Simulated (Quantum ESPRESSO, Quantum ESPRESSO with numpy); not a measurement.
# Carriers in Cd2SeS (invented, CuAu-ordered zincblende type), part 7 of 7

How do electrons and holes move in Cd2SeS (invented, CuAu-ordered zincblende type)? Find the band edges, their curvature and the transport coefficients against doping.

Quantum ESPRESSO 7.5; DFT PBE, scalar-relativistic, plane waves, GBRV ultrasoft pseudopotentials.

So far. Step 6 (Bands along a path): The path shows a direct gap of 0.68 eV (valence top at Γ, conduction bottom at Γ). Step 7 (Effective masses): The refined gap is 0.684 eV, within a few meV of the value on the ground-state mesh.

### 8. Boltzmann transport at constant relaxation time (continued)

Rigid bands, constant relaxation time; rows that the mesh does not resolve are left out; y agrees with x. Transport, by row:

| T (K) | doping (cm^-3, + holes) | mu - E_VBM (eV) | S x (uV/K) | S z (uV/K) | sigma/tau x (1/(Ω m s)) | sigma/tau z (1/(Ω m s)) | kappa_e/tau x (W/(m K s)) | kappa_e/tau z (W/(m K s)) | S² sigma/tau x (W/(m K² s)) | S² sigma/tau z (W/(m K² s)) | R_H, B along z (cm³/C) | Lorenz number (1e-8 V²/K²) | conductivity mass (m_e) | minority/majority carriers | mean S with tau ~ 1/DOS (uV/K) |
| --- | --- | --- | --- | --- | --- | --- | --- | --- | --- | --- | --- | --- | --- | --- | --- |
| 300 | -3.00e20 | 1.555 | -12.5 | -11.4 | 2.75e19 | 2.79e19 | 2.02e14 | 2.05e14 | 4.29e9 | 3.65e9 | -0.0203 | 2.44 | 0.306 | 1.50e-27 | 0.3 |
| 300 | -1.00e20 | 1.227 | -21.5 | -17.8 | 1.33e19 | 1.32e19 | 9.72e13 | 9.51e13 | 6.15e9 | 4.17e9 | -0.0623 | 2.43 | 0.212 | 1.40e-21 | -0.9 |
| 300 | 1.00e17 | 0.1653 | 784.3 | 776.7 | 3.20e15 | 2.84e15 | 2.01e10 | 1.90e10 | 1.97e9 | 1.71e9 | 40.9 | 2.14 | 0.916 | 1.30e-8 | 707.9 |
| 300 | 1.00e18 | 0.1057 | 586.1 | 578.5 | 3.20e16 | 2.84e16 | 2.01e11 | 1.90e11 | 1.10e10 | 9.49e9 | 4.08 | 2.14 | 0.916 | 1.30e-10 | 509.7 |
| 300 | 3.00e18 | 0.077 | 491.8 | 484.4 | 9.59e16 | 8.50e16 | 6.05e11 | 5.70e11 | 2.32e10 | 1.99e10 | 1.36 | 2.14 | 0.917 | 1.40e-11 | 415.6 |
| 300 | 1.00e19 | 0.0449 | 389.3 | 382.7 | 3.20e17 | 2.82e17 | 2.02e12 | 1.90e12 | 4.85e10 | 4.13e10 | 0.406 | 2.15 | 0.917 | 1.20e-12 | 313.9 |
| 300 | 3.00e19 | 0.0138 | 298.3 | 293.5 | 9.60e17 | 8.38e17 | 6.08e12 | 5.66e12 | 8.54e10 | 7.21e10 | 0.134 | 2.16 | 0.92 | 1.20e-13 | 225.1 |
| 300 | 1.00e20 | -0.026 | 205.6 | 205.4 | 3.20e18 | 2.74e18 | 2.04e13 | 1.85e13 | 1.35e11 | 1.16e11 | 0.0404 | 2.16 | 0.925 | 8.00e-15 | 141.1 |
| 300 | 3.00e20 | -0.0753 | 132.7 | 137 | 9.59e18 | 8.22e18 | 6.15e13 | 5.41e13 | 1.69e11 | 1.54e11 | 0.0146 | 2.15 | 0.926 | 3.90e-16 | 87.6 |
| 300 | 1.00e21 | -0.1646 | 69.9 | 70.9 | 3.14e19 | 2.82e19 | 2.14e14 | 1.87e14 | 1.53e11 | 1.42e11 | 0.00506 | 2.25 | 0.929 | 3.70e-18 | 44.5 |
| 600 | -3.00e20 | 1.548 | -27 | -28.5 | 2.74e19 | 2.78e19 | 3.98e14 | 4.05e14 | 1.99e10 | 2.26e10 | -0.0204 | 2.43 | 0.307 | 6.60e-14 | 0.9 |
| 600 | -1.00e20 | 1.219 | -40.5 | -41.1 | 1.31e19 | 1.30e19 | 1.88e14 | 1.86e14 | 2.16e10 | 2.18e10 | -0.0628 | 2.39 | 0.216 | 1.20e-10 | -3.4 |
| 600 | -3.00e19 | 0.9731 | -70.1 | -69.3 | 5.44e18 | 5.38e18 | 7.37e13 | 7.32e13 | 2.68e10 | 2.58e10 | -0.212 | 2.26 | 0.156 | 4.50e-8 | -13.4 |
| 600 | -1.00e19 | 0.8278 | -118.7 | -117.2 | 2.19e18 | 2.19e18 | 2.74e13 | 2.73e13 | 3.08e10 | 3.01e10 | -0.639 | 2.09 | 0.129 | 2.20e-6 | -59.1 |
| 600 | -3.00e18 | 0.7231 | -197 | -195.7 | 7.27e17 | 7.34e17 | 8.43e12 | 8.42e12 | 2.82e10 | 2.81e10 | -2.13 | 1.93 | 0.116 | 5.60e-5 | -136.4 |
| 600 | -1.00e18 | 0.6523 | -282.6 | -281.4 | 2.52e17 | 2.54e17 | 2.84e12 | 2.83e12 | 2.01e10 | 2.01e10 | -6.37 | 1.87 | 0.112 | 6.60e-4 | -219.9 |
| 600 | -1.00e17 | 0.5301 | -458.1 | -458.8 | 2.76e16 | 2.79e16 | 6.37e11 | 5.94e11 | 5.80e9 | 5.88e9 | -58.5 | 3.74 | - | 0.066 | -407.2 |
| 600 | 1.00e17 | 0.3894 | 325.8 | 271.7 | 5.22e15 | 4.81e15 | 1.86e12 | 1.77e12 | 5.54e8 | 3.55e8 | -92.4 | 60 | - | 0.067 | -618.2 |
| 600 | 1.00e18 | 0.2738 | 680.9 | 679.4 | 3.18e16 | 2.78e16 | 6.72e11 | 6.21e11 | 1.48e10 | 1.28e10 | 4.09 | 3.58 | 0.925 | 7.60e-4 | 40.2 |
| 600 | 3.00e18 | 0.2169 | 595.1 | 595 | 9.49e16 | 8.28e16 | 1.22e12 | 1.06e12 | 3.36e10 | 2.93e10 | 1.47 | 2.15 | 0.93 | 8.50e-5 | 429.7 |
| 600 | 1.00e19 | 0.1541 | 492.6 | 492.8 | 3.16e17 | 2.76e17 | 3.78e12 | 3.24e12 | 7.67e10 | 6.70e10 | 0.446 | 1.98 | 0.931 | 7.60e-6 | 415.3 |
| 600 | 3.00e19 | 0.0957 | 399 | 399.3 | 9.48e17 | 8.27e17 | 1.13e13 | 9.62e12 | 1.51e11 | 1.32e11 | 0.149 | 1.97 | 0.932 | 8.20e-7 | 330.7 |
| 600 | 1.00e20 | 0.0282 | 298.4 | 299.1 | 3.16e18 | 2.75e18 | 3.77e13 | 3.19e13 | 2.81e11 | 2.46e11 | 0.0453 | 1.97 | 0.933 | 6.60e-8 | 234.5 |
| 600 | 3.00e20 | -0.0427 | 211.5 | 212.1 | 9.42e18 | 8.25e18 | 1.14e14 | 9.50e13 | 4.22e11 | 3.71e11 | 0.0155 | 1.99 | 0.936 | 5.60e-9 | 155.6 |
| 600 | 1.00e21 | -0.1488 | 128.5 | 125.3 | 3.09e19 | 2.72e19 | 3.95e14 | 3.21e14 | 5.09e11 | 4.27e11 | 0.00482 | 2.08 | 0.95 | 2.20e-10 | 83.8 |
| 900 | -1.00e20 | 1.204 | -61.1 | -62.2 | 1.28e19 | 1.27e19 | 2.68e14 | 2.68e14 | 4.79e10 | 4.91e10 | -0.0638 | 2.33 | 0.22 | 7.40e-7 | -7.3 |
| 900 | -3.00e19 | 0.9518 | -103.4 | -102.7 | 5.17e18 | 5.12e18 | 1.00e14 | 1.00e14 | 5.53e10 | 5.39e10 | -0.216 | 2.16 | 0.164 | 6.40e-5 | -32.7 |
| 900 | -1.00e19 | 0.7955 | -164.7 | -163.3 | 2.02e18 | 2.02e18 | 3.70e13 | 3.68e13 | 5.49e10 | 5.38e10 | -0.649 | 2.03 | 0.14 | 0.0014 | -92.6 |
| 900 | -3.00e18 | 0.6724 | -247 | -246 | 6.72e17 | 6.73e17 | 1.44e13 | 1.39e13 | 4.10e10 | 4.08e10 | -2.11 | 2.35 | 0.129 | 0.023 | -179.1 |
| 900 | -1.00e18 | 0.5903 | -299.3 | -301.6 | 2.75e17 | 2.75e17 | 1.27e13 | 1.15e13 | 2.46e10 | 2.50e10 | -5.16 | 4.97 | - | 0.17 | -257.5 |
| 900 | -1.00e17 | 0.5271 | -269.4 | -284.1 | 1.40e17 | 1.38e17 | 1.90e13 | 1.67e13 | 1.01e10 | 1.12e10 | -9.35 | 14.6 | - | 0.82 | -324 |
| 900 | 1.00e17 | 0.5115 | -235.5 | -255.9 | 1.21e17 | 1.19e17 | 2.14e13 | 1.88e13 | 6.69e9 | 7.78e9 | -10.3 | 19 | - | 0.82 | -340.7 |
| 900 | 1.00e18 | 0.4512 | 52.8 | 7.3 | 8.59e16 | 8.11e16 | 2.91e13 | 2.65e13 | 2.40e8 | 4370000 | -8.97 | 37.2 | - | 0.18 | -403 |
| 900 | 3.00e18 | 0.3788 | 450 | 419.2 | 1.14e17 | 1.02e17 | 2.29e13 | 2.18e13 | 2.32e10 | 1.79e10 | -1.16 | 22.7 | 0.789 | 0.028 | -443.4 |
| 900 | 1.00e19 | 0.287 | 528.7 | 519.9 | 3.15e17 | 2.73e17 | 1.30e13 | 1.17e13 | 8.81e10 | 7.38e10 | 0.345 | 4.64 | 0.938 | 0.0026 | -199.1 |
| 900 | 3.00e19 | 0.2009 | 454.8 | 449 | 9.27e17 | 8.01e17 | 1.86e13 | 1.47e13 | 1.92e11 | 1.62e11 | 0.146 | 2.17 | 0.956 | 2.90e-4 | 217.9 |
| 900 | 1.00e20 | 0.1036 | 354.9 | 349.3 | 3.08e18 | 2.66e18 | 5.41e13 | 4.12e13 | 3.88e11 | 3.24e11 | 0.0451 | 1.88 | 0.959 | 2.50e-5 | 271.6 |
| 900 | 3.00e20 | 0.0077 | 264.6 | 258.1 | 9.19e18 | 7.93e18 | 1.61e14 | 1.21e14 | 6.43e11 | 5.28e11 | 0.0151 | 1.87 | 0.964 | 2.40e-6 | 200.5 |
| 900 | 1.00e21 | -0.1203 | 173.4 | 163.4 | 3.01e19 | 2.57e19 | 5.41e14 | 3.99e14 | 9.04e11 | 6.87e11 | 0.00448 | 1.92 | 0.984 | 1.40e-7 | 116.7 |

Mean of the diagonal. The Seebeck coefficient by p-type doping:

| p-type doping (cm^-3) | 300 K (μV/K) | 600 K (μV/K) | 900 K (μV/K) |
| --- | --- | --- | --- |
| 1.0e17 | 782 | 308 | -242 |
| 1.0e18 | 584 | 680 | 37.7 |
| 3.0e18 | 489 | 595 | 440 |
| 1.0e19 | 387 | 493 | 526 |
| 3.0e19 | 297 | 399 | 453 |
| 1.0e20 | 206 | 299 | 353 |
| 3.0e20 | 134 | 212 | 262 |
| 1.0e21 | 70.2 | 127 | 170 |

The density of states has structure finer than the step of the table below, so its rows give means over 0.2 eV, whole bins alone (the curve runs from -1.5 to 2.18 eV). Peaks (eV: height): -1.44: 5.11, -0.78: 4.03, -0.48: 3.94.

Table of density of states by energy, zero at the valence-band maximum; means over each step:

| energy (eV) | density of states (states/eV/cell) |
| --- | --- |
| -1.4 | 4.90 |
| -1.2 | 4.87 |
| -1.0 | 3.89 |
| -0.8 | 3.65 |
| -0.6 | 3.26 |
| -0.4 | 2.58 |
| -0.2 | 1.27 |
| 0.0 | 0.221 |
| 0.2 | 0 |
| 0.4 | 0 |
| 0.6 | 1.0e-4 |
| 0.8 | 0.00855 |
| 1.0 | 0.0223 |
| 1.2 | 0.0419 |
| 1.4 | 0.0687 |
| 1.6 | 0.102 |
| 1.8 | 0.149 |
| 2.0 | 0.206 |

The hot, lightly doped rows show conduction by both carriers. Its onset is set by the gap, which a semilocal level does not get right.

Settings: bands on 14×14×10 points, 1381 star functions (5 a point), sums on 81×81×55; no shift of the gap.

The thermal density-of-states mass of electrons, 0.090 mₑ, differs from 0.078 mₑ from the curvature and the valley count: the sum on the mesh is rough for so light a band.

### 9. Summary of results

| Item | Value |
| --- | --- |
| gap | 0.684 eV, direct |
| valence-band maximum | Γ |
| conduction-band minimum | Γ |
| electron masses (mₑ) | 0.0774, 0.0774, 0.0802 |
| hole masses along [100], from the top branch down (mₑ) | 3.64, 0.0741, 0.769 |
| hole masses along [001], from the top branch down (mₑ) | 0.796, 0.796, 0.0836 |
| Seebeck coefficient at 300 K, p-type 1e19 cm⁻³ (x, y, z) | 389, 389, 383 µV/K |

In words: Cd2SeS (invented, CuAu-ordered zincblende type) has a direct gap of 0.68 eV at this level, from Γ to Γ, with conductivity masses of 0.078 mₑ (from the curvature) for electrons and 0.92 mₑ (thermal average) for holes. The conduction valley is nearly isotropic. It turns non-parabolic quickly (1.4 per eV), so the mass rises with filling. The valence top is 2-fold degenerate, so holes have several branches whose masses depend on direction. At 1e20 cm⁻³ and 300 K the power factor over τ is larger for holes, by a factor of 23; equal relaxation times are assumed, which favours heavy bands. At low doping and high temperature, carriers excited across this gap cut the Seebeck coefficient and raise the Lorenz number. In a two-band k·p picture mₑ/m* = 1 + E_P/E_g, which gives a Kane energy of 8 eV: the mass scales with the gap, so a level that opens the gap makes the electrons heavier. Between 1e17 and 1e18 cm⁻³ the Seebeck coefficient of holes falls by 198 µV/K, the (k/e) ln 10 = 198 µV/K a decade of a non-degenerate gas. At 300 K and 1e18 cm⁻³ the holes give a Lorenz number of 2.14e-8 V²/K², against 1.86e-8 for one parabolic band: non-parabolic or further bands raise it, and so does an edge that the interpolation resolves poorly, so the value is rough. Semilocal functionals usually give gaps that are too small, and light masses that are too light along with them. Spin–orbit coupling is left out, which can shift and split bands of the heavier elements. The structure was built on a prototype and is not known to exist; its stability against other structures was not tested.

Wall times in the study that this comes from, which may hold more runs than are used here (Quantum ESPRESSO's pw.x, PBE, Cd2SeS, 4 atoms, cutoff 40 Ry), all on 4 MPI ranks of Arm Neoverse N1, shared host:

| run | k-mesh | dense mesh | runs | wall time |
| --- | --- | --- | --- | --- |
| SCF | 4×4×4 | – | 1 | 16 s |
| cell relaxation | 6×6×4 | – | 1 | 3.8 min |
| SCF | 6×6×4 | – | 1 | 32 s |
| states at fixed density | 14×14×10 | 14×14×10 | 1 | 2.4 min |
| bands at fixed density | – | – | 2 | 49 to 98 s each |

Each time is that of one step. Some steps read the files of earlier runs, which need not all be listed here.

[Hosts, paths, dates, database ids (printed as entryN), source tags and the programs' standing remarks are cut or masked in the printed files.]
